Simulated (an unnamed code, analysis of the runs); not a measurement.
# From contact to tunnelling in a linear Pt chain, part 2 of 4

How fast does the current decay across a gap in a linear Pt chain?

unnamed code; DFT revPBE, plane waves, PAW; relaxation of a chain's period (the session's first sound run).

So far. Step 2 (Relaxation of atoms and period): The cell's length comes to 2.363 Å with no moment. Step 3 (The wire at its relaxed period): At the computed energy nearest the Fermi level there are 4 channels a spin, and the thermal average gives 4.00 G₀.

### 4. Transmission between the leads, stretch of the bond -0.2 Å, k-mesh 1×1×5

This step: DFT revPBE, plane waves, PAW; transmission of a junction in a chain (unnamed code).

System of this step: linear Pt chain. The cell holds 12 atoms: 12 Pt. Its edges and angles: a = 7.500 Å, b = 7.500 Å, c = 28.156 Å, α = 90.0°, β = 90.0°, γ = 90.0°. Vacuum lies along a and b. The structure's axis is c.

The cell is now read as a scatterer between two semi-infinite leads, named by two sites one period apart. The scattering states in its self-consistent potential are matched to the leads' states at each energy. One point across is taken, as for a wire in vacuum.

Contents of input.yaml:

```yaml
crystal:
  lattice:
    - [7.5, 0.0, 0.0]
    - [0.0, 7.5, 0.0]
    - [0.0, 0.0, 28.1559650162]
  atoms:
    - { symbol: Pt, position: [0.5, 0.5, 0.0] }
    - { symbol: Pt, position: [0.5, 0.5, 0.083925274] }
    - { symbol: Pt, position: [0.5, 0.5, 0.167850548] }
    - { symbol: Pt, position: [0.5, 0.5, 0.251775823] }
    - { symbol: Pt, position: [0.5, 0.5, 0.335701097] }
    - { symbol: Pt, position: [0.5, 0.5, 0.419626371] }
    - { symbol: Pt, position: [0.5, 0.5, 0.496448355] }
    - { symbol: Pt, position: [0.5, 0.5, 0.580373629] }
    - { symbol: Pt, position: [0.5, 0.5, 0.664298903] }
    - { symbol: Pt, position: [0.5, 0.5, 0.748224177] }
    - { symbol: Pt, position: [0.5, 0.5, 0.832149452] }
    - { symbol: Pt, position: [0.5, 0.5, 0.916074726] }
kpoints:
  mp_grid: { grid: [1, 1, 5] }
scf:
  occupations: { method: fermi_dirac, width: 0.05 }
hamiltonian:
  xc: revpbe
output:
  transmission:
    e_range: [-2, 2]
    de: 0.035
    kmesh: [1, 1]
    reduced_basis: true
    leads: [[11, 0]]
  dos: { projected: true, e_range: [-4, 3] }
  write_potential: true
  write_density: true
  volumetric_format: npy
```

Launch:

```console
dft run input.yaml --threads 4 --pin off --max-ram 8192MiB --backend cpu --events-out ev --progress --plain --runs-dir out
```

Numbers of over 12 decimals in the logs are rounded to 6 here.

The log of the run:

```text
[...]
Crystal: 12 atoms, lattice volume = 1583.773 Å³
Basis set: ecut = 420 eV, 30999 PW (Γ)
Bands: 130, of which v1, the nominal top of the filled ones, is band 108 counted from 1 (107 counted from 0)
Symmetry: 16 space group operations
[...]
k-points: 3 of 5
[...]
SCF iter   1: F=—  HF=-150365.547005 eV  |F-HF|=—  |Δ(HF+E_count)|=         —  Δρ=6.83e-3  dr2=5.86e-1  ethr=1.77e-3  ⟨swp⟩=6.0  Hψ=1355  notcnv=0  defer=13
[...]
SCF iter   8: F=-150365.571028 eV  HF=-150365.571028 eV  |F-HF|=1.00e-8  |Δ(HF+E_count)|=   2.89e-7  Δρ=1.63e-6  dr2=5.83e-8  ethr=4.63e-11  ⟨swp⟩=30.0  Hψ=1493  notcnv=0
SCF 1 converged in 8 iterations: F = -150365.571028 eV  dr2 = 5.83e-8
[...]
transmission: 35 of 210 steps passed
transmission: 70 of 210 steps passed
[...]
transmission: 210 of 210 steps passed
WARN: The output density's exchange-correlation potential varies sharply where the density is thin. Do not read a vacuum level from v_tot or v_xc, or from such a field of the output density. On a cell that repeats whose density bears no net charge and no dipole along the vacuum's axis use v_es (v_loc + v_h of the components); under efield.dipole_correction with no amplitude use v_es + v_field, which holds any externa [...]
SCF converged after 8 iterations
Free energy (F): -150365.571028 eV
[...]
Internal energy: -150365.427358 eV  (E = F + TS)
E sigma→0 (E₀):  -150365.499193 eV
Entropy (-TS):   -0.143670 eV (-11.973 meV/atom)
Fermi energy:    -2.668653 eV
[...]
--- Band table (eV) ---
  k-point 0: bands = [... 104 lower, -3.1526, -3.1517, -2.6089, -2.5902, -2.4597, -2.4597, -2.3977, -2.3977, ... 18 higher]
  k-point 1: bands = [... 104 lower, -3.1542, -3.0596, -2.7159, -2.6633, -2.6633, -2.5048, -2.3473, -2.2383, ... 18 higher]
  k-point 2: bands = [... 104 lower, -3.0292, -2.9059, -2.9059, -2.8542, -2.8406, -2.5757, -2.4327, -2.3724, ... 18 higher]
--- Transmission ---
  basis      : 497 plane waves across, 35 finite elements along
  points     : 1, standing for a mesh of 1 x 1
[...]
crystal 0  : Pt1, at the sites [11, 0], period 2.3630 Å, over 28.36 Å; its Hamiltonian steps by up to 1.7 meV
[...]
filled         : 7.6 meV over the level at which it is neutral
    channels       : 4.000000e0 a spin
[...]
junction   : crystal 0 to crystal 0, -0.48 to 25.31 Å
    transmission   : 3.926867e0 a spin
    error estimate : 7.694810e-4 a spin from the reduction of the transverse basis, at the most 1.186502e-2 at -1.615000 eV
    conductance    : 5.4085e14 S/m² at 300 K (5.4085e14 on every other energy)
    error estimate : 0.0 % from the energy spacing and 0.0 % from band edges of the leads and from resonances (wavevectors taken as independent; lower de), 0.0 % from the reduction of the transverse basis, 0.0 % from the steps of its leads' Hamiltonians or their offsets (lay more layers), 0.0 % from the distance to neutral
    resistance     : 3.4022e-5 Ω µm² beyond half of each lead's own
```

Wall time 2.2 min (4 threads of AMD EPYC 7571, shared host); peak memory 2.8 GiB.

This step gave:

```yaml
energy_at_zero_smearing: -150365.4992 eV
transmission_at_the_energy_nearest_the_fermi_level_one_spin: 3.927
step_of_the_lead_s_hamiltonian: 1.7 meV
conductance_of_the_junction: 3.926 G₀
```

The transmission, one spin by energy, zero at the Fermi level:

energy (eV), transmission, one spin and a bar from the least value:
```
    -2.00       2.11 #######
    -1.90       2.81 ###########
    -1.79       2.82 ############
    -1.69       2.99 #############
    -1.58       3.31 ###############
    -1.48       4.46 ######################
    -1.37       5.38 ############################
    -1.23       5.62 #############################
    -1.12       5.71 ##############################
    -1.02       5.74 ##############################
    -0.92       5.70 ##############################
    -0.81       5.53 #############################
    -0.70       5.11 ##########################
    -0.60       4.60 #######################
    -0.49       4.60 #######################
    -0.39       3.87 ##################
    -0.28       3.89 ##################
    -0.18       3.91 ##################
    -0.07       3.92 ##################
    -0.01       3.93 ###################
     0.07       3.93 ###################
     0.17       3.92 ##################
     0.28       3.82 ##################
     0.38       2.93 ############
     0.48       2.91 ############
     0.59       2.88 ############
     0.69       2.80 ###########
     0.80       2.50 ##########
     0.91       1.00 
     1.01       1.00 
     1.11       1.00 
     1.22       1.00 
     1.36       1.00 
     1.47       1.00 
     1.57       1.00 
     1.68       1.00 
     1.78       1.00 
     1.89       1.00 
     1.99       1.00
```

Open channels of the lead, one spin against energy, zero at the Fermi level:

energy (eV), open channels of the lead, one spin and a bar from the least value:
```
    -2.00       3.00 ############
    -1.90       3.00 ############
    -1.79       3.00 ############
    -1.69       4.00 ##################
    -1.58       5.00 ########################
    -1.48       6.00 ##############################
    -1.37       6.00 ##############################
    -1.23       6.00 ##############################
    -1.12       6.00 ##############################
    -1.02       6.00 ##############################
    -0.92       6.00 ##############################
    -0.81       6.00 ##############################
    -0.70       6.00 ##############################
    -0.60       6.00 ##############################
    -0.49       6.00 ##############################
    -0.39       4.00 ##################
    -0.28       4.00 ##################
    -0.18       4.00 ##################
    -0.07       4.00 ##################
    -0.01       4.00 ##################
     0.07       4.00 ##################
     0.17       4.00 ##################
     0.28       4.00 ##################
     0.38       3.00 ############
     0.48       3.00 ############
     0.59       3.00 ############
     0.69       3.00 ############
     0.80       3.00 ############
     0.91       1.00 
     1.01       1.00 
     1.11       1.00 
     1.22       1.00 
     1.36       1.00 
     1.47       1.00 
     1.57       1.00 
     1.68       1.00 
     1.78       1.00 
     1.89       1.00 
     1.99       1.00
```

Projected DOS an atom over height of the atomic layer and energy from the Fermi level. Layers: Pt Pt Pt Pt Pt Pt Pt Pt Pt Pt Pt Pt (hydrogen named only where alone); broadened by a Gaussian of 0.15 eV, since few k-points sample the long cell.

Ten even steps from '_' (0.14 states/eV) to '@' (5.81 states/eV), each cell a mean:
```
________________________
________________________
........................
........................
::::::::::::::::::::::::
::::::::::::::::::::::::
::::::........::::::::::
==++++==::::==++++======
**##%%##====##%%##**####
******##++++##**********
******##++++##**********
%%%%@@%%====%%@@%%%%%%%%
##**++==----==++**##****
::::..--@@@@--..::::::::
__....::****::....__....
__..__........__..__....
__..__..____..__..__....
..__....____....__......
..__....____....__......
....::..____..::........
..::--..____..--::......
--==::..____..::==--::::
```
Columns: height of the atomic layer (Å) from 2.36 to 28.2; rows upwards: energy from the Fermi level (eV) from -3.98 to 1.47.

By hand: the program gives 5.4085 × 10^14 S/m² over the cell's cross-section of 56.25 Å² = 5.625 × 10^-19 m², so one cell conducts 3.042 × 10^-4 S. Divided by G0 = 2e²/h = 7.748 × 10^-5 S this is 3.93 G0, a resistance of 3.29 kΩ.

The conductance is 3.93 G₀, with 4 channels a spin open in the lead. The lead's Hamiltonian steps by 1.7 meV, which the program lets pass, though it counts in the error estimate.

### 5. Transmission between the leads, stretch of the bond 0.3 Å, k-mesh 1×1×5

The bond is now opened by 0.3 Å, the other bonds kept.

The cell differs from the one that the last finished run ended in (c 28.156 → 28.656 Å).

input.yaml, the sections that differ from step 4:

```yaml
crystal:
  lattice:
    - [7.5, 0.0, 0.0]
    - [0.0, 7.5, 0.0]
    - [0.0, 0.0, 28.6559650162]
  atoms:
    - { symbol: Pt, position: [0.5, 0.5, 0.0] }
    - { symbol: Pt, position: [0.5, 0.5, 0.082460915] }
    - { symbol: Pt, position: [0.5, 0.5, 0.164921829] }
    - { symbol: Pt, position: [0.5, 0.5, 0.247382744] }
    - { symbol: Pt, position: [0.5, 0.5, 0.329843658] }
    - { symbol: Pt, position: [0.5, 0.5, 0.412304573] }
    - { symbol: Pt, position: [0.5, 0.5, 0.505234512] }
    - { symbol: Pt, position: [0.5, 0.5, 0.587695427] }
    - { symbol: Pt, position: [0.5, 0.5, 0.670156342] }
    - { symbol: Pt, position: [0.5, 0.5, 0.752617256] }
    - { symbol: Pt, position: [0.5, 0.5, 0.835078171] }
    - { symbol: Pt, position: [0.5, 0.5, 0.917539085] }
# kpoints, scf, hamiltonian, output: as in step 4
```

The log of the run:

```text
[...]
Crystal: 12 atoms, lattice volume = 1611.898 Å³
Basis set: ecut = 420 eV, 31535 PW (Γ)
Bands: 130, of which v1, the nominal top of the filled ones, is band 108 counted from 1 (107 counted from 0)
Symmetry: 16 space group operations
[...]
k-points: 3 of 5
[...]
SCF iter   1: F=—  HF=-150365.628956 eV  |F-HF|=—  |Δ(HF+E_count)|=         —  Δρ=6.40e-3  dr2=1.37e0  ethr=1.77e-3  ⟨swp⟩=6.0  Hψ=1403  notcnv=0  defer=9
[...]
SCF iter  10: F=-150365.622980 eV  HF=-150365.622980 eV  |F-HF|=5.16e-8  |Δ(HF+E_count)|=   9.78e-9  Δρ=1.05e-6  dr2=3.47e-8  ethr=4.63e-11  ⟨swp⟩=4.0  Hψ=815  notcnv=0
SCF 1 converged in 10 iterations: F = -150365.622980 eV  dr2 = 3.47e-8
[...]
transmission: 36 of 216 steps passed
transmission: 72 of 216 steps passed
[...]
transmission: 216 of 216 steps passed
[...]
SCF converged after 10 iterations
Free energy (F): -150365.622980 eV
[...]
Internal energy: -150365.466176 eV  (E = F + TS)
E sigma→0 (E₀):  -150365.544578 eV
Entropy (-TS):   -0.156804 eV (-13.067 meV/atom)
Fermi energy:    -2.774150 eV
[...]
--- Band table (eV) ---
  k-point 0: bands = [... 104 lower, -3.2064, -3.2053, -2.7367, -2.6959, -2.6052, -2.6052, -2.5070, -2.5070, ... 18 higher]
  k-point 1: bands = [... 104 lower, -3.2066, -3.1042, -2.8235, -2.7698, -2.7698, -2.6290, -2.4801, -2.3624, ... 18 higher]
  k-point 2: bands = [... 104 lower, -3.1249, -2.9795, -2.9795, -2.9495, -2.9032, -2.6581, -2.5669, -2.5022, ... 18 higher]
--- Transmission ---
  basis      : 497 plane waves across, 36 finite elements along
  points     : 1, standing for a mesh of 1 x 1
[...]
filled         : 14.1 meV under the level at which it is neutral
    channels       : 4.000000e0 a spin
[...]
junction   : crystal 0 to crystal 0, -0.48 to 25.81 Å
    transmission   : 3.724635e0 a spin
[...]
conductance    : 5.1285e14 S/m² at 300 K (5.1286e14 on every other energy)
[...]
resistance     : 1.3496e-4 Ω µm² beyond half of each lead's own
```

Run time: 2 min. Hardware: 4 threads; peak memory 2.9 GiB; 7.2 min of CPU time.

Numbers from this step:

| Property | Result |
| --- | --- |
| energy at zero smearing | -150365.5446 eV |
| transmission at the energy nearest the Fermi level, one spin | 3.725 |
| step of the lead's Hamiltonian | 4.4 meV |
| conductance of the junction | 3.723 G₀ |

Table of transmission, one spin by energy, zero at the Fermi level:

energy (eV), transmission, one spin and a bar from the least value:
```
   -2.000       2.18 ########
   -1.895       2.24 #########
   -1.790       2.29 #########
   -1.685       2.42 ##########
   -1.615       2.46 ##########
   -1.510       2.59 ###########
   -1.405       2.75 ############
   -1.300       2.96 ##############
   -1.195       3.17 ###############
   -1.090       3.37 ################
   -0.985       3.64 ##################
   -0.915       3.86 ####################
   -0.810       4.20 ######################
   -0.705       4.54 #########################
   -0.600       5.33 ##############################
   -0.495       3.93 ####################
   -0.390       3.51 #################
   -0.285       3.58 ##################
   -0.215       3.62 ##################
   -0.110       3.68 ###################
   -0.005       3.72 ###################
    0.100       3.74 ###################
    0.205       3.65 ##################
    0.310       3.02 ##############
    0.415       2.77 ############
    0.485       2.73 ############
    0.590       2.63 ###########
    0.695       2.42 ##########
    0.800       1.93 ######
    0.905       0.99 
    1.010       0.99 
    1.115       0.99 
    1.185       0.99 
    1.290       0.99 
    1.395       0.99 
    1.500       0.99 
    1.605       1.00 
    1.710       1.00 
    1.815       1.00 
    1.885       1.00
```

Projected DOS an atom over height of the atomic layer and energy from the Fermi level. Layers: Pt Pt Pt Pt Pt Pt Pt Pt Pt Pt Pt Pt (hydrogen named only where alone); broadened by a Gaussian of 0.15 eV, since few k-points sample the long cell.

Values in states/eV, 22 rows by 12 columns, each cell a mean:
```
0.13 0.15 0.13 0.12 0.14 0.15 0.15 0.14 0.12 0.13 0.15 0.13
0.26 0.29 0.24 0.21 0.24 0.21 0.21 0.24 0.21 0.24 0.29 0.26
1.06 1.04 0.92 0.79 0.73 0.63 0.63 0.73 0.79 0.92 1.04 1.06
1.22 1.22 1.30 1.27 1.18 1.13 1.13 1.18 1.27 1.30 1.22 1.22
1.29 1.39 1.58 1.63 1.60 1.52 1.52 1.60 1.63 1.58 1.39 1.29
1.65 1.48 1.45 1.62 1.88 1.91 1.91 1.88 1.62 1.45 1.48 1.65
1.74 1.38 1.19 1.52 1.92 2.40 2.40 1.92 1.52 1.19 1.38 1.74
2.98 3.18 2.73 2.43 3.15 5.49 5.49 3.15 2.43 2.73 3.18 2.98
4.13 4.86 4.39 3.82 3.65 6.35 6.35 3.65 3.82 4.39 4.86 4.13
3.66 3.66 3.76 4.16 2.71 4.94 4.94 2.71 4.16 3.76 3.66 3.66
4.12 3.56 4.34 3.30 4.42 4.12 4.12 4.42 3.30 4.34 3.56 4.12
5.07 4.49 4.89 4.61 6.12 2.96 2.96 6.12 4.61 4.89 4.49 5.07
3.79 3.98 4.23 4.94 3.47 1.68 1.68 3.47 4.94 4.23 3.98 3.79
1.42 1.80 1.33 2.00 0.81 1.34 1.34 0.81 2.00 1.33 1.80 1.42
0.67 0.84 0.51 0.95 0.42 1.03 1.03 0.42 0.95 0.51 0.84 0.67
0.81 0.99 0.63 1.12 0.53 1.33 1.33 0.53 1.12 0.63 0.99 0.81
0.75 0.57 0.82 0.63 0.62 1.02 1.02 0.62 0.63 0.82 0.57 0.75
1.03 0.44 1.40 0.40 1.05 1.14 1.14 1.05 0.40 1.40 0.44 1.03
0.74 1.18 0.95 0.48 1.28 1.07 1.07 1.28 0.48 0.95 1.18 0.74
0.97 1.56 0.70 0.85 1.70 1.09 1.09 1.70 0.85 0.70 1.56 0.97
1.58 0.94 0.75 1.84 1.87 0.85 0.85 1.87 1.84 0.75 0.94 1.58
0.70 1.08 1.88 2.46 1.74 0.52 0.52 1.74 2.46 1.88 1.08 0.70
```
Columns: height of the atomic layer (Å) from 4.8e-9 to 26.3 (not evenly spaced); rows upwards: energy from the Fermi level (eV) from -3.98 to 1.47.

The conductance is 3.72 G₀, with 4 channels a spin open in the lead. The conductance is 0.95 times that of the last run that gave one. The lead's Hamiltonian steps by 4.4 meV, which the program lets pass, though it counts in the error estimate.

### 6. Landauer integrals

This step: Landauer integrals over the computed T(E), interpolated linearly between its energies (analysis of the runs above).

Conductance and thermopower are moments of T(E) over the thermal window; sliding the window along E stands for a gate that leaves T(E) rigid.

Numbers from this step:

```
conductance at 300 K, interpolated from T(E) : 3.723 G₀
thermopower at 300 K                         : -0.5678 μV/K
Lorenz number over L0                        : 0.9961
```

T(E) held rigid; rough near sharp steps of T(E). The conductance at 300 K by shift of the leads' level:

shift of the leads' level (eV), conductance at 300 K (G₀) and a bar from the least value:
```
    -1.65       2.44 ###########
    -1.55       2.55 ############
    -1.40       2.77 ##############
    -1.30       2.96 ###############
    -1.20       3.16 #################
    -1.10       3.36 ##################
    -0.95       3.75 #####################
    -0.85       4.07 ########################
    -0.75       4.39 ##########################
    -0.65       4.88 ##############################
    -0.50       4.14 ########################
    -0.40       3.54 ####################
    -0.30       3.57 ####################
    -0.15       3.65 #####################
    -0.05       3.70 #####################
     0.05       3.73 #####################
     0.15       3.70 #####################
     0.30       3.14 #################
     0.40       2.79 ##############
     0.50       2.72 #############
     0.65       2.51 ############
     0.75       2.17 #########
     0.85       1.48 ####
     0.95       1.03 
     1.10       0.99 
     1.20       0.99 
     1.30       0.99 
     1.40       0.99 
     1.55       1.00 
     1.65       1.00
```

T(E) held rigid; rough near sharp steps of T(E). The thermopower at 300 K by shift of the leads' level:

```tsv
shift of the leads' level (eV)	thermopower at 300 K (μV/K)
-1.6	-3.31
-1.4	-4.72
-1.2	-4.48
-1.0	-5.75
-0.8	-5.58
-0.6	1.47
-0.4	2.74
-0.2	-1.17
0.0	-0.568
0.2	5.55
0.4	3.61
0.6	4.53
0.8	27.0
1.0	2.40
1.2	-0.0112
1.4	-0.0165
1.6	-0.0199
```

The two levels move by half the bias each and T(E) is held rigid. The current from the zero-bias T(E) by bias:

```tsv
bias (V)	current from the zero-bias T(E) (μA)
0.000	0
0.100	28.8
0.200	57.6
0.300	86.2
0.400	115
0.500	142
0.600	169
0.700	194
0.800	219
0.900	243
1.000	269
1.100	297
1.200	326
1.300	355
1.400	383
1.500	409
1.600	434
1.700	457
1.800	477
1.900	496
2.000	514
```

By hand, Mott's formula: S = −(π²k²T/3e) d ln T/dE, and π²k²T/3e = 7.33 μV/K × eV at 300 K. The computed T is 3.69 at -0.075 eV and 3.74 at +0.065 eV, so d ln T/dE ≈ 0.0894 per eV and S ≈ -0.655 μV/K, against -0.568 from the integrals.

The thermopower is -0.568 μV/K. The Lorenz ratio is 1.00, where the Wiedemann-Franz law gives 1. Moving the level by up to 0.1 eV either way gives -0.99 to 0.69 μV/K.

(Part 2 of 4 ends here.)

[Logs are printed without paths, hosts, clocks, repeated set-up lines and the standing remarks that a program may print on its own settings, such as how far it seeks lower states.]

[Hosts, paths, dates, database ids (printed as entryN), source tags and the programs' standing remarks are cut or masked in the printed files.]
